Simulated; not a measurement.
# I(V) of Li(100) / 1 layer LiCl / Pb(100), part 2 of 2

Wanted: I(V), the biased transmission and the potential profile of Li(100) / 1 layer LiCl / Pb(100).

unnamed code; plane-wave DFT, PBE+D3(BJ), PAW files; relaxation of a short slab with its lowest layers held; PAW set soft_1 (the session's first sound run).

So far. Step 2 (Relaxing the junction's middle): One spacing between layers goes from 1.75 Å at the start to 1.36 Å. The largest force component on a free atom ends at 0.018 eV/Å, under the tolerance of 0.03, after 9 steps.

**3. Under bias**

Bulk layers are now laid under and over the relaxed middle, so that the leads repeat exactly. The density is solved on a 6×6 mesh with one point along the slab's normal, since vacuum closes the cell; the transmission takes a finer 16×16 mesh, because tunnelling weighs small parts of the zone. The current is taken at 300 K, and the energy step of 0.036 eV resolves that Fermi function; the density is filled with the wider smearing of 0.1 eV, which the coarser mesh needs. The outer part of each lead acts as a reservoir. Both signs of the bias are run because the two electrodes differ.

This step: plane-wave DFT, PBE, PAW files; density and current solved under bias between two reservoirs (Landauer), middle relaxed in a short slab, bulk layers laid on; PAW set soft_1.

System of this step: Li(100) / 1 layer LiCl / Pb(100). The cell holds 26 atoms: 15 Li, 1 Cl and 10 Pb. Its edges and angles: a = 3.510 Å, b = 3.510 Å, c = 64.314 Å, α = 90.0°, β = 90.0°, γ = 90.0°. It derives from LiCl and Li and Pb. Regions: left lead, 14 atoms (14 Li); barrier, 2 atoms (1 Cl and 1 Li); right lead, 10 atoms (10 Pb). Vacuum lies along c.

input.yaml reads:

```yaml
crystal:
  lattice:
    - [3.51, 0.0, 0.0]
    - [0.0, 3.51, 0.0]
    - [0.0, 0.0, 64.314019917]
  atoms:
    - { symbol: Li, position: [0.5, 0.5, 0.1088409651] }
    - { symbol: Li, position: [0.0, 0.0, 0.13612895] }
    - { symbol: Li, position: [0.5, 0.5, 0.1634169348] }
    - { symbol: Li, position: [0.0, 0.0, 0.1907049196] }
    - { symbol: Li, position: [0.5, 0.5, 0.2179929045] }
    - { symbol: Li, position: [0.0, 0.0, 0.2452808893] }
    - { symbol: Li, position: [0.5, 0.5, 0.2725688741] }
    - { symbol: Li, position: [0.0, 0.0, 0.299856859] }
    - { symbol: Li, position: [0.5, 0.5, 0.3271448438] }
    - { symbol: Li, position: [0.0, 0.0, 0.3544328286] }
    - { symbol: Li, position: [0.5, 0.5, 0.3817208135] }
    - { symbol: Li, position: [0.0, 0.0, 0.4090087983] }
    - { symbol: Li, position: [0.5, 0.5, 0.4301603201] }
    - { symbol: Li, position: [0.0, 0.0, 0.4571325964] }
    - { symbol: Cl, position: [0.0, 0.0, 0.4929848868] }
    - { symbol: Li, position: [0.5, 0.5, 0.5039234883] }
    - { symbol: Pb, position: [0.0, 0.0, 0.5477005445] }
    - { symbol: Pb, position: [0.5, 0.5, 0.5848666117] }
    - { symbol: Pb, position: [0.0, 0.0, 0.6231531646] }
    - { symbol: Pb, position: [0.5, 0.5, 0.6614397175] }
    - { symbol: Pb, position: [0.0, 0.0, 0.6997262704] }
    - { symbol: Pb, position: [0.5, 0.5, 0.7380128233] }
    - { symbol: Pb, position: [0.0, 0.0, 0.7762993762] }
    - { symbol: Pb, position: [0.5, 0.5, 0.8145859291] }
    - { symbol: Pb, position: [0.0, 0.0, 0.852872482] }
    - { symbol: Pb, position: [0.5, 0.5, 0.8911590349] }
kpoints:
  mp_grid: { grid: [6, 6, 1] }
hamiltonian:
  xc: pbe
  pseudopotentials: { kind: paw, paw: { folder: soft_1 } }
scf:
  occupations: { method: fermi_dirac, width: 0.1 }
  max_iter: 80
output:
  current_voltage:
    leads: [[4, 6], [21, 23]]
    bias: [0.5, -0.5, 1.0, -1.0]
    kmesh: [16, 16]
    de: 0.036
    electrode_ends: [13, 16]
  write_potential: true
  write_density: true
  volumetric_format: npy
  elf: true
```

Command:

```
$ dft run input.yaml --threads 4 --pin off --max-ram 15360MiB --backend cpu --events-out ev --progress --plain --runs-dir out
```

Numbers of over 12 decimals in the logs are rounded to 6 here.

Log:

```text
[...]
Crystal: 26 atoms, lattice volume = 792.355 Å³
Basis set: ecut = 420 eV, 15459 PW (Γ)
Bands: 122, of which v1, the nominal top of the filled ones, is band 96 counted from 1 (95 counted from 0)
Symmetry: 8 space group operations
[...]
k-points: 10 of 36
[...]
SCF iter   1: F=—  HF=-123245.870941 eV  |F-HF|=—  |Δ(HF+E_count)|=         —  Δρ=1.73e-2  dr2=1.27e3  ethr=3.10e-3  ⟨swp⟩=13.2  Hψ=7109  notcnv=0  defer=19
[...]
SCF iter  10: F=-123240.501425 eV  HF=-123240.501425 eV  |F-HF|=5.53e-9  |Δ(HF+E_count)|=   8.63e-9  Δρ=7.22e-7  dr2=1.15e-8  ethr=5.21e-11  ⟨swp⟩=12.5  Hψ=4556  notcnv=0
SCF 1 converged in 10 iterations: F = -123240.501425 eV  dr2 = 1.15e-8
[...]
bias +0 V, iteration  1: dr2 3.83e-2 eV, mean Fermi level 4.2437 eV
bias +0 V, iteration  2: dr2 8.86e-4 eV, mean Fermi level 4.2469 eV
bias +0 V, iteration  3: dr2 2.76e-4 eV, mean Fermi level 4.2466 eV
bias +0 V, iteration  4: dr2 1.61e-5 eV, mean Fermi level 4.2468 eV
bias +0 V, iteration  5: dr2 3.64e-7 eV, mean Fermi level 4.2470 eV
bias +0 V, iteration  6: dr2 1.64e-7 eV, mean Fermi level 4.2470 eV
bias +0 V, iteration  7: dr2 7.47e-9 eV, mean Fermi level 4.2470 eV
bias +0.5 V, iteration  1: dr2 1.47e2 eV, mean Fermi level 4.2531 eV
bias +0.5 V, iteration  2: dr2 1.16e1 eV, mean Fermi level 4.2522 eV
bias +0.5 V, iteration  3: dr2 9.54e-3 eV, mean Fermi level 4.2489 eV
bias +0.5 V, iteration  4: dr2 6.35e-4 eV, mean Fermi level 4.2487 eV
bias +0.5 V, iteration  5: dr2 1.65e-4 eV, mean Fermi level 4.2488 eV
bias +0.5 V, iteration  6: dr2 2.91e-5 eV, mean Fermi level 4.2488 eV
bias +0.5 V, iteration  7: dr2 1.99e-6 eV, mean Fermi level 4.2488 eV
bias +0.5 V, iteration  8: dr2 1.13e-7 eV, mean Fermi level 4.2488 eV
bias +0.5 V, iteration  9: dr2 9.96e-9 eV, mean Fermi level 4.2488 eV
bias -0.5 V, iteration  1: dr2 1.02e-3 eV, mean Fermi level 4.2460 eV
bias -0.5 V, iteration  2: dr2 1.74e-3 eV, mean Fermi level 4.2432 eV
bias -0.5 V, iteration  3: dr2 9.98e-5 eV, mean Fermi level 4.2439 eV
bias -0.5 V, iteration  4: dr2 5.88e-6 eV, mean Fermi level 4.2439 eV
bias -0.5 V, iteration  5: dr2 1.20e-6 eV, mean Fermi level 4.2440 eV
bias -0.5 V, iteration  6: dr2 2.22e-8 eV, mean Fermi level 4.2440 eV
bias +1 V, iteration  1: dr2 2.13e-2 eV, mean Fermi level 4.2502 eV
bias +1 V, iteration  2: dr2 1.36e-3 eV, mean Fermi level 4.2518 eV
bias +1 V, iteration  3: dr2 7.38e-5 eV, mean Fermi level 4.2500 eV
bias +1 V, iteration  4: dr2 7.72e-6 eV, mean Fermi level 4.2499 eV
bias +1 V, iteration  5: dr2 7.46e-7 eV, mean Fermi level 4.2497 eV
bias +1 V, iteration  6: dr2 2.33e-8 eV, mean Fermi level 4.2497 eV
bias -1 V, iteration  1: dr2 1.38e-2 eV, mean Fermi level 4.2454 eV
bias -1 V, iteration  2: dr2 1.46e-2 eV, mean Fermi level 4.2381 eV
bias -1 V, iteration  3: dr2 2.45e-4 eV, mean Fermi level 4.2393 eV
bias -1 V, iteration  4: dr2 3.42e-5 eV, mean Fermi level 4.2390 eV
bias -1 V, iteration  5: dr2 2.39e-5 eV, mean Fermi level 4.2390 eV
bias -1 V, iteration  6: dr2 5.88e-6 eV, mean Fermi level 4.2390 eV
bias -1 V, iteration  7: dr2 9.52e-7 eV, mean Fermi level 4.2389 eV
bias -1 V, iteration  8: dr2 1.10e-7 eV, mean Fermi level 4.2389 eV
bias -1 V, iteration  9: dr2 4.80e-9 eV, mean Fermi level 4.2389 eV
transmission: 172 of 1710 steps passed
transmission: 342 of 1710 steps passed
[...]
transmission: 1710 of 1710 steps passed
[...]
SCF converged after 10 iterations
Free energy (F): -123240.501425 eV
[...]
Internal energy: -123240.043752 eV  (E = F + TS)
E sigma→0 (E₀):  -123240.272589 eV
Entropy (-TS):   -0.457673 eV (-17.603 meV/atom)
Fermi energy:    4.244058 eV
[...]
--- Band table (eV; the first three rows and the last of 10) ---
  k-point 0: bands = [... 92 lower, 4.9112, 5.0742, 5.7262, 6.1375, 6.2274, 6.2274, 6.4094, 6.4094, ... 22 higher]
  k-point 1: bands = [... 92 lower, 4.2097, 4.3205, 4.4514, 4.7510, 5.0368, 5.1814, 5.5902, 5.8397, ... 22 higher]
  k-point 2: bands = [... 92 lower, 3.2991, 3.5316, 3.8000, 3.8677, 4.3485, 4.4304, 4.8637, 4.9450, ... 22 higher]
  k-point 9: bands = [... 92 lower, 3.9771, 4.5063, 4.5105, 4.5178, 4.5178, 4.6640, 4.6640, 4.7455, ... 22 higher]
--- Current–voltage curve ---
  leads      : [4, 6] from 7.00 to 26.31 and [21, 23] from 37.62 to 57.31 Å, reservoirs outside 19.28 and 44.78
  electrodes : end at 29.40 and 35.22 Å
  density    : 169 bands, filled at a thermal energy of 1.000e-1 eV; current at 300 K
  bias (V)   current (A)   every other point   every other energy   edges, levels   drop (V)   electrons moved   misfit (meV)   iterations
        +0      0.0000e0            0.0000e0             0.0000e0        0.0000e0     +0.000            0.00e0           60.1   7
      +0.5     1.6787e-6           1.4201e-6            1.6798e-6       1.3740e-9     +0.487           1.03e-2           56.9   9
      -0.5    -1.7655e-6          -1.9453e-6           -1.7687e-6       3.7828e-9     -0.489          -1.07e-2           65.4   6
        +1     3.0937e-6           2.9861e-6            3.0957e-6       4.3407e-9     +0.970           2.01e-2           53.0   6
        -1    -3.6959e-6          -4.1226e-6           -3.7005e-6      7.5355e-10     -0.973          -2.18e-2           69.9   9
  At 0 V the conductance is 3.3037e-6 S, 2.6816e13 S/m².
```

Wall time 21 min (4 threads of Arm Neoverse V1, shared host); peak memory 3.4 GiB.

Numbers from this step:

```
free energy                               : -123240.5014 eV
energy at zero smearing                   : -123240.2726 eV
Fermi energy                              : 4.244 eV
conductance at 0 V                        : 2.68e13 S/m²
conductance at 0 V per cell               : 0.04264 G₀
current at 0.5 V                          : 1.68e-6 A
voltage drop at 0.5 V                     : 0.4866 V
current at -0.5 V                         : -1.77e-6 A
voltage drop at -0.5 V                    : -0.4893 V
current at 1 V                            : 3.09e-6 A
voltage drop at 1 V                       : 0.9700 V
current at -1 V                           : -3.70e-6 A
voltage drop at -1 V                      : -0.9734 V
cell area                                 : 12.32 Å²
I/V at the lowest positive bias, per cell : 0.04333 G₀
```

Cell area 12.320 Å². Table of current through one cell, I by bias:

```tsv
bias (V)	current through one cell, I (μA)
-1.000	-3.70
-0.500	-1.77
0.000	0
0.500	1.68
1.000	3.09
```

Curves for up to five of the biases; the window between the two Fermi levels is ±V/2. Table of transmission per spin, zone mean by energy, zero at the mean Fermi level; read off at these points:

```tsv
energy (eV)	0 V	0.5 V	-0.5 V	1 V	-1 V
-0.792	-	-	-	0.0295	0.0491
-0.684	-	-	-	0.0302	0.0476
-0.576	-	-	-	0.0315	0.0485
-0.468	-	0.0330	0.0424	0.0311	0.0481
-0.324	-	0.0335	0.0399	0.0321	0.0463
-0.216	0.0382	0.0384	0.0385	0.0324	0.0467
-0.108	0.0409	0.0398	0.0392	0.0311	0.0503
-0.036	0.0427	0.0431	0.0461	0.0324	0.0473
0.000	0.0409	0.0416	0.0431	0.0347	0.0463
0.108	0.0454	0.0433	0.0489	0.0427	0.0459
0.216	0.0493	0.0497	0.0500	0.0452	0.0473
0.324	-	0.0606	0.0554	0.0496	0.0460
0.468	-	0.0581	0.0580	0.0568	0.0485
0.576	-	-	-	0.0608	0.0583
0.684	-	-	-	0.0678	0.0612
0.792	-	-	-	0.0697	0.0594
```

Table of open channels of the leads at 0 V, zone mean by energy, zero at the Fermi level:

```tsv
energy (eV)	channels left	channels right
-0.288	1.11	1.50
-0.252	1.08	1.50
-0.216	1.11	1.50
-0.180	1.14	1.53
-0.144	1.14	1.53
-0.108	1.16	1.53
-0.072	1.16	1.53
-0.036	1.19	1.53
0.000	1.16	1.53
0.036	1.22	1.56
0.072	1.22	1.56
0.108	1.22	1.53
0.144	1.22	1.62
0.180	1.22	1.66
0.216	1.29	1.63
0.252	1.30	1.61
0.288	1.33	1.58
```

The Hartree potential energy less that at 0 V, planar mean by z:

```tsv
z (Å)	0.5 V (eV)	-0.5 V (eV)	1 V (eV)	-1 V (eV)
2.5	0.129	-0.129	0.263	-0.259
5.0	0.238	-0.238	0.476	-0.478
7.5	0.252	-0.252	0.503	-0.507
10.0	0.252	-0.252	0.502	-0.508
12.5	0.251	-0.254	0.501	-0.507
15.0	0.249	-0.251	0.495	-0.505
17.5	0.246	-0.241	0.490	-0.484
20.0	0.247	-0.248	0.489	-0.495
22.5	0.244	-0.248	0.482	-0.493
25.0	0.243	-0.244	0.483	-0.487
27.5	0.238	-0.241	0.473	-0.477
30.0	0.191	-0.179	0.390	-0.336
32.5	-0.0427	0.0535	-0.0740	0.121
35.0	-0.253	0.250	-0.509	0.495
37.5	-0.239	0.237	-0.479	0.471
40.0	-0.245	0.243	-0.491	0.484
42.5	-0.244	0.244	-0.489	0.484
45.0	-0.240	0.244	-0.482	0.484
47.5	-0.237	0.242	-0.477	0.481
50.0	-0.247	0.246	-0.495	0.489
52.5	-0.248	0.246	-0.497	0.490
55.0	-0.246	0.246	-0.496	0.490
57.5	-0.248	0.248	-0.497	0.494
60.0	-0.198	0.195	-0.388	0.390
62.5	-0.0795	0.0776	-0.152	0.155
```

ELF in the ca plane at fractional y = 0.000, with atoms of Li and Cl and Pb within 0.2 Å of it. It is the smooth field of the valence electrons, not physical close to the nuclei.

Ten even steps from '0' (0.10 × 1e-1) to '9' (9.77 × 1e-1), each cell a mean:
```
38601662069217874687203430014321111234100343
00003675100016888886103443343321111234433432
32246777520003577763002333333221111123333322
66666778764100122210002233222221111112222222
76666778874100000000001222222221111112222222
54456777752001355541002333332221111122333322
00025776200015788875102444443221111223444332
04202663024017887886203442134321111234312432
59811562189417862587203430013321111234100343
```
Columns run along c (16.0 Å, from fractional 0.40 to 0.65 of the cell), rows up along a (3.5 Å). Atoms in or near the plane, at fractional coordinates: Li at (0.41, 0.00), Li at (0.46, 0.00), Cl at (0.49, 0.00), Pb at (0.55, 0.00), Pb at (0.62, 0.00).

Electrostatic potential energy in the ca plane at fractional y = 0.000, with atoms of Li and Cl and Pb within 0.2 Å of it. With pseudopotentials it is smooth inside the atoms' cores, unlike the true potential.

Values in eV, 5 rows by 16 columns, each cell a mean:
```
-15   1   5 -14  -3 -19 -22   6  -8 -35 -14   6   6 -14 -35  -8
  5   6   7   4   5   4   3   6   4  -6   3   6   6   3  -6   4
  7   7   7   6   6   6   6   6   6   4   6   5   6   6   4   6
  2   5   6   2   4   0  -2   6   2 -16  -1   6   6  -1 -16   1
-23  -1   5 -22  -5 -24 -28   5 -11 -35 -17   6   6 -17 -35 -11
```
Columns run along c (16.0 Å, from fractional 0.40 to 0.65 of the cell; values clipped at the 3rd and 97th percentile), rows up along a (3.5 Å). Atoms in or near the plane, at fractional coordinates: Li at (0.41, 0.00), Li at (0.46, 0.00), Cl at (0.49, 0.00), Pb at (0.55, 0.00), Pb at (0.62, 0.00).

Valence density in the ca plane at fractional y = 0.000, with atoms of Li and Cl and Pb within 0.2 Å of it. It is the smooth field of the valence electrons, not physical close to the nuclei.

Ten steps, logarithmic in the rise over the least value, from '0' (0.0 e/Å³) to '9' (7.6 e/Å³), each cell a mean:
```
58730000278523566663112479986311000136899742
12100000012012456642101357764211001124677531
00000000000001234321001234432111111112344321
00000000000000011110000112221111111111222111
00000000000000001100000011111111111111111111
00000000000000122210000122322111111112232211
00000000000001345532001245653211111123565421
36510000146313566653112468875311001135788642
69840000389623665664112479996311000136999742
```
Columns run along c (16.0 Å, from fractional 0.40 to 0.65 of the cell), rows up along a (3.5 Å). Atoms in or near the plane, at fractional coordinates: Li at (0.41, 0.00), Li at (0.46, 0.00), Cl at (0.49, 0.00), Pb at (0.55, 0.00), Pb at (0.62, 0.00).

The biased cycles converged, and the potential of a lead differs from one period to the next by at most 70 meV, more than the few hundredths of an eV wanted.

By hand: at 1 V the transmission averages 0.0397 per spin between −V/2 and V/2, so I ≈ G0 T V = 7.748×10⁻⁵ S × 0.0397 × 1 V = 3.1e-6 A, against 3.1e-6 A from the program's sum.

**4. Differences of the sweep**

This step: plane-wave DFT, PBE, PAW files; density and current solved under bias between two reservoirs (Landauer), differences of the sweep; PAW set soft_1.

dI/dV by differences against bias:

```tsv
bias (V)	dI/dV by differences (G0 a cell)
-0.750	0.0498
-0.250	0.0456
0.250	0.0433
0.750	0.0365
```

Rectification, by row:

```tsv
|V| (V)	I(+V) / |I(-V)|
0.5	0.9508
1	0.8371
```

**5. Outcome**

```yaml
conductance_at_0_v: 2.7e13 S/m²
current_density_at_minus_1_v: -3.00e13 A/m²
current_density_at_minus_0p5_v: -1.43e13 A/m²
current_density_at_0p5_v: 1.36e13 A/m²
current_density_at_1_v: 2.51e13 A/m²
voltage_drop_at_1_v: 0.970 V
```

**Reading.** The junction passes 2.5e13 A/m² at 1 V and has a conductance of 2.7e13 S/m² at 0 V. With 0.043 G0 per surface cell the junction is in the tunnelling regime. 97.0 % of the bias falls between the cuts in the two leads at 1 V, the rest at the reservoirs. From 0.5 to 1 V in size, I/V changes by a factor of 0.92 on the positive branch (near linear) and 1.0 on the negative one (near linear). At ±1 V the current is 1.2 times larger when the upper lead has the higher Fermi level, and the half mesh gives the same sense (1.4). The leads' potential fails to repeat by up to 70 meV, more than the few hundredths of an eV wanted. On every other k-point the current differs by up to 15 % (at 0.5 V), so the mesh isn't converged. A semilocal functional makes the barrier's gap too small, which is expected to leave the current too high. Spin-orbit coupling is left out, which matters for Pb. The LiCl is strained by -3.2 % in plane.

[Logs are printed without paths, hosts, clocks, repeated set-up lines and the standing remarks that a program may print on its own settings, such as how far it seeks lower states.]

[Hosts, paths, dates, database ids (printed as entryN), source tags and the programs' standing remarks are cut or masked in the printed files.]
